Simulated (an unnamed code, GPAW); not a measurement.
## Alpha-Al2Se3 ferroelectric layer monolayer: converging a work function

Wanted: a convergence study on the slab alpha-Al2Se3 ferroelectric layer monolayer. Where a layer proves gapped, the work function hangs on where the smearing puts the Fermi level, and the band edges take its place.

Program: GPAW 26.7.0 and the unnamed code. Level of theory: unnamed-code plane waves; layer without images along its normal, relaxation of atoms and in-plane cell, in the first sound run; inputs show where later runs differ. Results are calculated unless marked as measured.

Most raw output is cut from this account.

## (1) Starting point

The cell holds 5 atoms: 3 Se and 2 Al. Cell: a = 3.790 Å, b = 3.790 Å, c = 20.612 Å, α = 90.0°, β = 90.0°, γ = 120.0°. Vacuum lies along c.

## (2) Relaxing the atoms

Forces are removed first; all later runs use this geometry.

File input.yaml:

```yaml
crystal:
  lattice:
    - [3.79, 0.0, 0.0]
    - [-1.895, 3.2822362803, 0.0]
    - [0.0, 0.0, 20.6121184616]
  atoms:
    - { symbol: Se, position: [0.0, 0.0, 0.3396060436] }
    - { symbol: Al, position: [0.3333333333, 0.6666666667, 0.4012196463] }
    - { symbol: Se, position: [0.3333333333, 0.6666666667, 0.5181411555] }
    - { symbol: Al, position: [0.6666666667, 0.3333333333, 0.5997500201] }
    - { symbol: Se, position: [0.0, 0.0, 0.6603939564] }
  periodic: [true, true, false]
kpoints:
  mp_grid: { grid: [9, 9, 1] }
hamiltonian:
  xc: pbe
scf:
  occupations: { method: fermi_dirac, width: 0.05 }
relax:
  f_tol: 0.01
  max_steps: 90
  cell: {}
```

Launch:

```bash
dft run input.yaml --threads 4 --pin off --max-ram 8192MiB --backend cpu --events-out ev --progress --plain --runs-dir out
```

It took 17 s on 4 threads of Intel Xeon 6975P-C (Granite Rapids), shared host; peak memory 0.85 GiB; 63 s of CPU time.

Relaxation path:

```
step  energy less that of the first step (eV)  largest force component (eV/Å)  volume (Å³)
   1                                   0.0000                          1.0432       460.57
   2                                  -0.1399                          0.3707       461.55
   3                                  -0.1460                          0.1387       460.47
   4                                  -0.1467                          0.0215       460.12
   5                                  -0.1467                          0.0012       460.10
  6*                                  -0.1467                          0.0012       460.10
```

Relaxation steps marked * repeat the geometry before them on a plane-wave basis chosen anew for their cell, so energy and pressure can jump there.

The run keeps the 6 symmetry operations that it works with, so distortions that break them were not tested.

```
cell as run  before  after  change
      a (Å)   3.790  3.788  -0.1 %
      b (Å)   3.790  3.788  -0.1 %
```

The atoms that moved most (Å, along periodic axes as changes of fractional coordinates times the final cell, across vacuum about the mean position):

```
atom     dx     dy      dz  length
 Se1  0.000  0.000   0.204   0.204
 Se5  0.000  0.000  -0.142   0.142
 Al4  0.000  0.000  -0.114   0.114
 Al2  0.000  0.000   0.067   0.067
 Se3  0.000  0.000  -0.015   0.015
```

The relaxed structure:

```cif
data_structure
_symmetry_space_group_name_H-M 'P 1'
_symmetry_Int_Tables_number 1
_cell_length_a 3.7881
_cell_length_b 3.7881
_cell_length_c 37.0242
_cell_angle_alpha 90.000
_cell_angle_beta 90.000
_cell_angle_gamma 120.000
_cell_volume 460.10
loop_
_atom_site_label
_atom_site_type_symbol
_atom_site_fract_x
_atom_site_fract_y
_atom_site_fract_z
_atom_site_occupancy
Se1 Se 0.00000 0.00000 0.19458 1
Al2 Al 0.33333 0.66667 0.22517 1
Se3 Se 0.33333 0.66667 0.28806 1
Al4 Al 0.66667 0.33333 0.33081 1
Se5 Se 0.00000 0.00000 0.36381 1
```

Numbers from this step:

```
free energy         : -17486.3516 eV
gap by band count   : 1.717 eV
symmetry operations : 6
```

The relaxation lowered the energy of the cell by 0.147 eV.

## (3) The slab's potential

The work function is the vacuum plateau of the electrostatic potential less the Fermi level; a dipole layer lets the two faces have plateaus of their own.

This step: GPAW, PAW setups; slab in vacuum (GPAW 26.7.0).

The cell differs from the one that the last finished run ended in (c 37.024 → 20.266 Å).

File run.py:

```python
import json
import numpy as np
from ase import Atoms
from gpaw import GPAW, PW

slab = Atoms(
    ['Se', 'Al', 'Se', 'Al', 'Se'],
    positions=[
        [0.00000, -0.00000, 7.00000],
        [-0.00000, 2.18704, 8.13288],
        [-0.00000, 2.18704, 10.46111],
        [1.89404, 1.09352, 12.04411],
        [0.00000, -0.00000, 13.26585]],
    cell=[[3.78807, -0.0, -0.0], [-1.89404, 3.28057, -0.0], [-0.0, -0.0, 20.2659]],
    pbc=[True, True, False])

slab.calc = GPAW(mode=PW(400), xc='PBE', kpts={'size': (9, 9, 1), 'gamma': True},
                 occupations={'name': 'fermi-dirac', 'width': 0.05}, nbands='140%',
                 convergence={'density': 1e-05}, maxiter=200,
                 poissonsolver={'dipolelayer': 'xy'},
                 symmetry={'tolerance': 1e-3}, txt='slab.txt')
result = {}
energy = slab.get_potential_energy()
fermi = slab.calc.get_fermi_level()
v = slab.calc.get_electrostatic_potential().mean((0, 1)) - fermi
n = slab.calc.get_pseudo_density().mean((0, 1))
L = slab.cell[2, 2]
z = np.arange(len(v)) * L / len(v)
low, high = slab.positions[:, 2].min(), slab.positions[:, 2].max()
below, above = np.interp([low - 4.8, high + 4.8], z, v)
slopes = [np.interp(x, z, np.gradient(v, z)) for x in (low - 4.8, high + 4.8)]
eps = np.array([[slab.calc.get_eigenvalues(k, s) for k in range(len(slab.calc.get_ibz_k_points()))]
                for s in range(slab.calc.get_number_of_spins())]) - fermi
top, bottom = eps[eps < 0].max(), eps[eps > 0].min()
dipole = slab.get_dipole_moment()[2]
print(f'energy {energy:.4f} eV, Fermi level {fermi:.4f} eV, dipole {dipole:.5f} e A')
print(f'potential 4.8 A off the faces, from the Fermi level: lower {below:.4f} eV, upper {above:.4f} eV')
print(f'slope of the potential there: lower {slopes[0]:.5f}, upper {slopes[1]:.5f} eV/A')
print(f'nearest levels on the mesh: {top:.4f} and {bottom:.4f} eV')
print('magnetic moment', round(slab.get_magnetic_moment(), 3))
result.update(energy=energy, fermi=fermi, dipole=dipole, below=below, above=above, slopes=slopes, edges=[top, bottom],
              z=z.tolist(), v=v.tolist(), n=n.tolist(), positions=slab.positions.tolist(),
              forces=slab.get_forces(apply_constraint=False).tolist(), moments=slab.get_magnetic_moments().tolist())
json.dump(result, open('result.json', 'w'))
```

Launch:

```bash
OMP_NUM_THREADS=1 OPENBLAS_NUM_THREADS=1 python run.py
```

This step gave:

```yaml
dipole_along_the_normal: -0.1184 e·Å
levels_nearest_the_fermi_level_on_the_mesh: -0.8613, 0.8541 eV from the Fermi level
upper_work_function: 5.616 eV
lower_work_function: 3.889 eV
upper_ionisation_energy: 6.478 eV
```

The electrostatic potential energy of an electron (without an applied field's), less the Fermi level, planar mean oscillates, so the rows of the table below give means over windows of 0.5 Å about each position, cut where the curve ends. Its maxima inside the range that stand out by 2 % of the span (Å: eV): 7.71: -9.03, 9.39: 1.49, 11.29: -2.95, 12.56: -6.29, 18.47: 5.62. Its minima: 7.07: -17.0, 8.02: -9.90, 10.45: -14.6, 12.03: -8.32, 13.19: -14.9.

Electrostatic potential energy of an electron (without an applied field's), less the Fermi level, planar mean against z; means over each step:

z (Å), electrostatic potential energy of an electron (without an applied field's), less the Fermi level, planar mean (eV) and a bar from the least value:
```
      0.0        4.4 ############################
      0.5        3.9 ############################
      1.0        3.9 ############################
      1.5        3.9 ############################
      2.0        3.9 ############################
      2.5        3.9 ############################
      3.0        3.9 ############################
      3.5        3.9 ############################
      4.0        3.9 ############################
      4.5        3.9 ############################
      5.0        3.8 ###########################
      5.5        3.3 ###########################
      6.0        1.4 ########################
      6.5       -5.7 ##############
      7.0      -15.6 
      7.5      -10.8 #######
      8.0       -9.6 #########
      8.5       -6.0 ##############
      9.0       -0.3 ######################
      9.5        0.9 #######################
     10.0       -5.3 ###############
     10.5      -13.0 ####
     11.0       -5.5 ##############
     11.5       -4.2 ################
     12.0       -7.7 ###########
     12.5       -6.8 ############
     13.0      -11.6 ######
     13.5      -10.3 ########
     14.0        0.4 #######################
     14.5        4.4 ############################
     15.0        5.3 ##############################
     15.5        5.6 ##############################
     16.0        5.6 ##############################
     16.5        5.6 ##############################
     17.0        5.6 ##############################
     17.5        5.6 ##############################
     18.0        5.6 ##############################
     18.5        5.6 ##############################
     19.0        5.6 ##############################
     19.5        5.6 ##############################
     20.0        5.4 ##############################
```

The pseudo valence density, planar mean oscillates, so the rows of the table below give means over windows of 1 Å about each position, cut where the curve ends. Its maxima inside the range that stand out by 2 % of the span (Å: e/Å³): 6.5: 0.301, 7.4: 0.383, 10.1: 0.298, 11.0: 0.336, 12.9: 0.377, 13.7: 0.297. Its minima: 7.0: 0.192, 8.9: 0.102, 10.3: 0.204, 11.8: 0.138, 13.3: 0.186.

Pseudo valence density, planar mean against z; means over each step:

z (Å), pseudo valence density, planar mean (e/Å³) and a bar:
```
        3      0.000 
        4      0.000 
        5      0.008 #
        6      0.126 #############
        7      0.284 #############################
        8      0.209 #####################
        9      0.115 ############
       10      0.236 ########################
       11      0.271 ############################
       12      0.180 ##################
       13      0.293 ##############################
       14      0.188 ###################
       15      0.018 ##
       16      0.001 
       17      0.000 
       18      0.000
```

The layer is gapped, so the Fermi level lies somewhere inside the gap, set by smearing and numerics, and these work functions are no property of the material; the band edges below the vacuum level are. The potential is flat to 1.3e-4 eV/Å where it is read, so the vacuum is wide enough. The geometry is the other program's minimum; here the largest force on a free atom is 0.030 eV/Å.

## (4) Cutoff 200

The cutoff limits how sharply the smooth valence waves can vary, which tells mostly near the atoms.

run.py, as its differences from that of step 3:

```diff
@@ -16,3 +16,3 @@
 
-slab.calc = GPAW(mode=PW(400), xc='PBE', kpts={'size': (9, 9, 1), 'gamma': True},
+slab.calc = GPAW(mode=PW(200), xc='PBE', kpts={'size': (9, 9, 1), 'gamma': True},
                  occupations={'name': 'fermi-dirac', 'width': 0.05}, nbands='140%',
```

The run finished. A setting was moved off its sound value on purpose, so it serves as a test and not as the result.

The fault put into the input: a cutoff under that of the base run: the energy of the cell lies 0.24 eV from the base value, and the gap on the mesh is 1.72 eV against 1.72 (ecut = 200).

The two runs compared:

```
                     quantity  this run  sound run  difference
dipole along the normal (e·Å)  -0.11882   -0.11836     -4.5e-4
     upper work function (eV)    5.6230     5.6164     0.00664
     lower work function (eV)    3.8893     3.8894     -1.3e-4
 upper ionisation energy (eV)    6.4868     6.4777     0.00914
```

## (5) Cutoff 300

run.py, as its differences from that of step 4:

```diff
@@ -16,3 +16,3 @@
 
-slab.calc = GPAW(mode=PW(200), xc='PBE', kpts={'size': (9, 9, 1), 'gamma': True},
+slab.calc = GPAW(mode=PW(300), xc='PBE', kpts={'size': (9, 9, 1), 'gamma': True},
                  occupations={'name': 'fermi-dirac', 'width': 0.05}, nbands='140%',
```

The run finished. A setting was moved off its sound value on purpose, so it serves as a test and not as the result.

The fault put into the input: a cutoff under that of the base run: the energy of the cell lies 0.034 eV from the base value, and the gap on the mesh is 1.72 eV against 1.72 (ecut = 300).

The two runs compared:

```
                     quantity  this run  sound run  difference
dipole along the normal (e·Å)  -0.11841   -0.11836     -4.4e-5
     upper work function (eV)    5.6173     5.6164      9.6e-4
     lower work function (eV)    3.8885     3.8894     -9.5e-4
 upper ionisation energy (eV)    6.4793     6.4777     0.00164
```

## (6) Cutoff 700: ecut = 700

run.py, as its differences from that of step 5:

```diff
@@ -16,3 +16,3 @@
 
-slab.calc = GPAW(mode=PW(300), xc='PBE', kpts={'size': (9, 9, 1), 'gamma': True},
+slab.calc = GPAW(mode=PW(700), xc='PBE', kpts={'size': (9, 9, 1), 'gamma': True},
                  occupations={'name': 'fermi-dirac', 'width': 0.05}, nbands='140%',
```

This step gave:

| Quantity | Value |
| --- | --- |
| dipole along the normal | -0.1183 e·Å |
| levels nearest the Fermi level on the mesh | -0.8608, 0.8538 eV from the Fermi level |
| upper work function | 5.615 eV |
| upper ionisation energy | 6.476 eV |

The electrostatic potential energy of an electron (without an applied field's), less the Fermi level, planar mean oscillates, so the rows of the table below give means over windows of 0.5 Å about each position, cut where the curve ends. Its maxima inside the range that stand out by 2 % of the span (Å: eV): 7.70: -9.03, 9.40: 1.49, 11.27: -2.96, 12.56: -6.30, 19.70: 5.62. Its minima: 7.05: -17.1, 8.03: -9.91, 10.46: -14.6, 12.08: -8.35, 13.21: -15.0.

Electrostatic potential energy of an electron (without an applied field's), less the Fermi level, planar mean against z; means over each step:

```
z (Å)  electrostatic potential energy of an electron (without an applied field's), less the Fermi level, planar mean (eV)
  0.0                                                                                                                4.44
  0.5                                                                                                                3.94
  1.0                                                                                                                3.89
  1.5                                                                                                                3.89
  2.0                                                                                                                3.89
  2.5                                                                                                                3.89
  3.0                                                                                                                3.89
  3.5                                                                                                                3.89
  4.0                                                                                                                3.88
  4.5                                                                                                                3.86
  5.0                                                                                                                3.76
  5.5                                                                                                                3.34
  6.0                                                                                                                1.45
  6.5                                                                                                               -5.71
  7.0                                                                                                               -15.6
  7.5                                                                                                               -10.7
  8.0                                                                                                               -9.57
  8.5                                                                                                               -5.97
  9.0                                                                                                              -0.251
  9.5                                                                                                               0.962
 10.0                                                                                                               -5.31
 10.5                                                                                                               -13.0
 11.0                                                                                                               -5.51
 11.5                                                                                                               -4.13
 12.0                                                                                                               -7.78
 12.5                                                                                                               -6.80
 13.0                                                                                                               -11.6
 13.5                                                                                                               -10.3
 14.0                                                                                                               0.452
 14.5                                                                                                                4.40
 15.0                                                                                                                5.34
 15.5                                                                                                                5.55
 16.0                                                                                                                5.60
 16.5                                                                                                                5.61
 17.0                                                                                                                5.61
 17.5                                                                                                                5.61
 18.0                                                                                                                5.62
 18.5                                                                                                                5.62
 19.0                                                                                                                5.62
 19.5                                                                                                                5.62
 20.0                                                                                                                5.38
```

The pseudo valence density, planar mean oscillates, so the rows of the table below give means over windows of 0.5 Å about each position, cut where the curve ends. Its maxima inside the range that stand out by 2 % of the span (Å: e/Å³): 6.65: 0.308, 7.46: 0.384, 10.05: 0.303, 10.86: 0.350, 12.81: 0.378, 13.62: 0.304. Its minima: 6.97: 0.192, 8.92: 0.103, 10.38: 0.190, 12.00: 0.135, 13.29: 0.186.

The pseudo valence density, planar mean by z; means over each step:

```
z (Å)  pseudo valence density, planar mean (e/Å³)
  3.0                                      1.7e-5
  3.5                                      7.3e-5
  4.0                                      3.2e-4
  4.5                                     0.00143
  5.0                                     0.00639
  5.5                                      0.0284
  6.0                                       0.112
  6.5                                       0.263
  7.0                                       0.248
  7.5                                       0.347
  8.0                                       0.193
  8.5                                       0.109
  9.0                                       0.108
  9.5                                       0.164
 10.0                                       0.270
 10.5                                       0.234
 11.0                                       0.309
 11.5                                       0.191
 12.0                                       0.153
 12.5                                       0.288
 13.0                                       0.307
 13.5                                       0.256
 14.0                                       0.196
 14.5                                      0.0593
 15.0                                      0.0136
 15.5                                     0.00304
 16.0                                      6.9e-4
 16.5                                      1.6e-4
 17.0                                      3.5e-5
```

The highest filled level lies 0.861 eV under the Fermi level, so the ionisation energy from the upper face is 5.615 + 0.861 = 6.476 eV, against 6.478 eV in the base run.

(Continued in part 2 of 2.)

[Logs are printed without paths, hosts, clocks, repeated set-up lines and the standing remarks that a program may print on its own settings, such as how far it seeks lower states.]

[Hosts, paths, dates, database ids (printed as entryN), source tags and the programs' standing remarks are cut or masked in the printed files.]
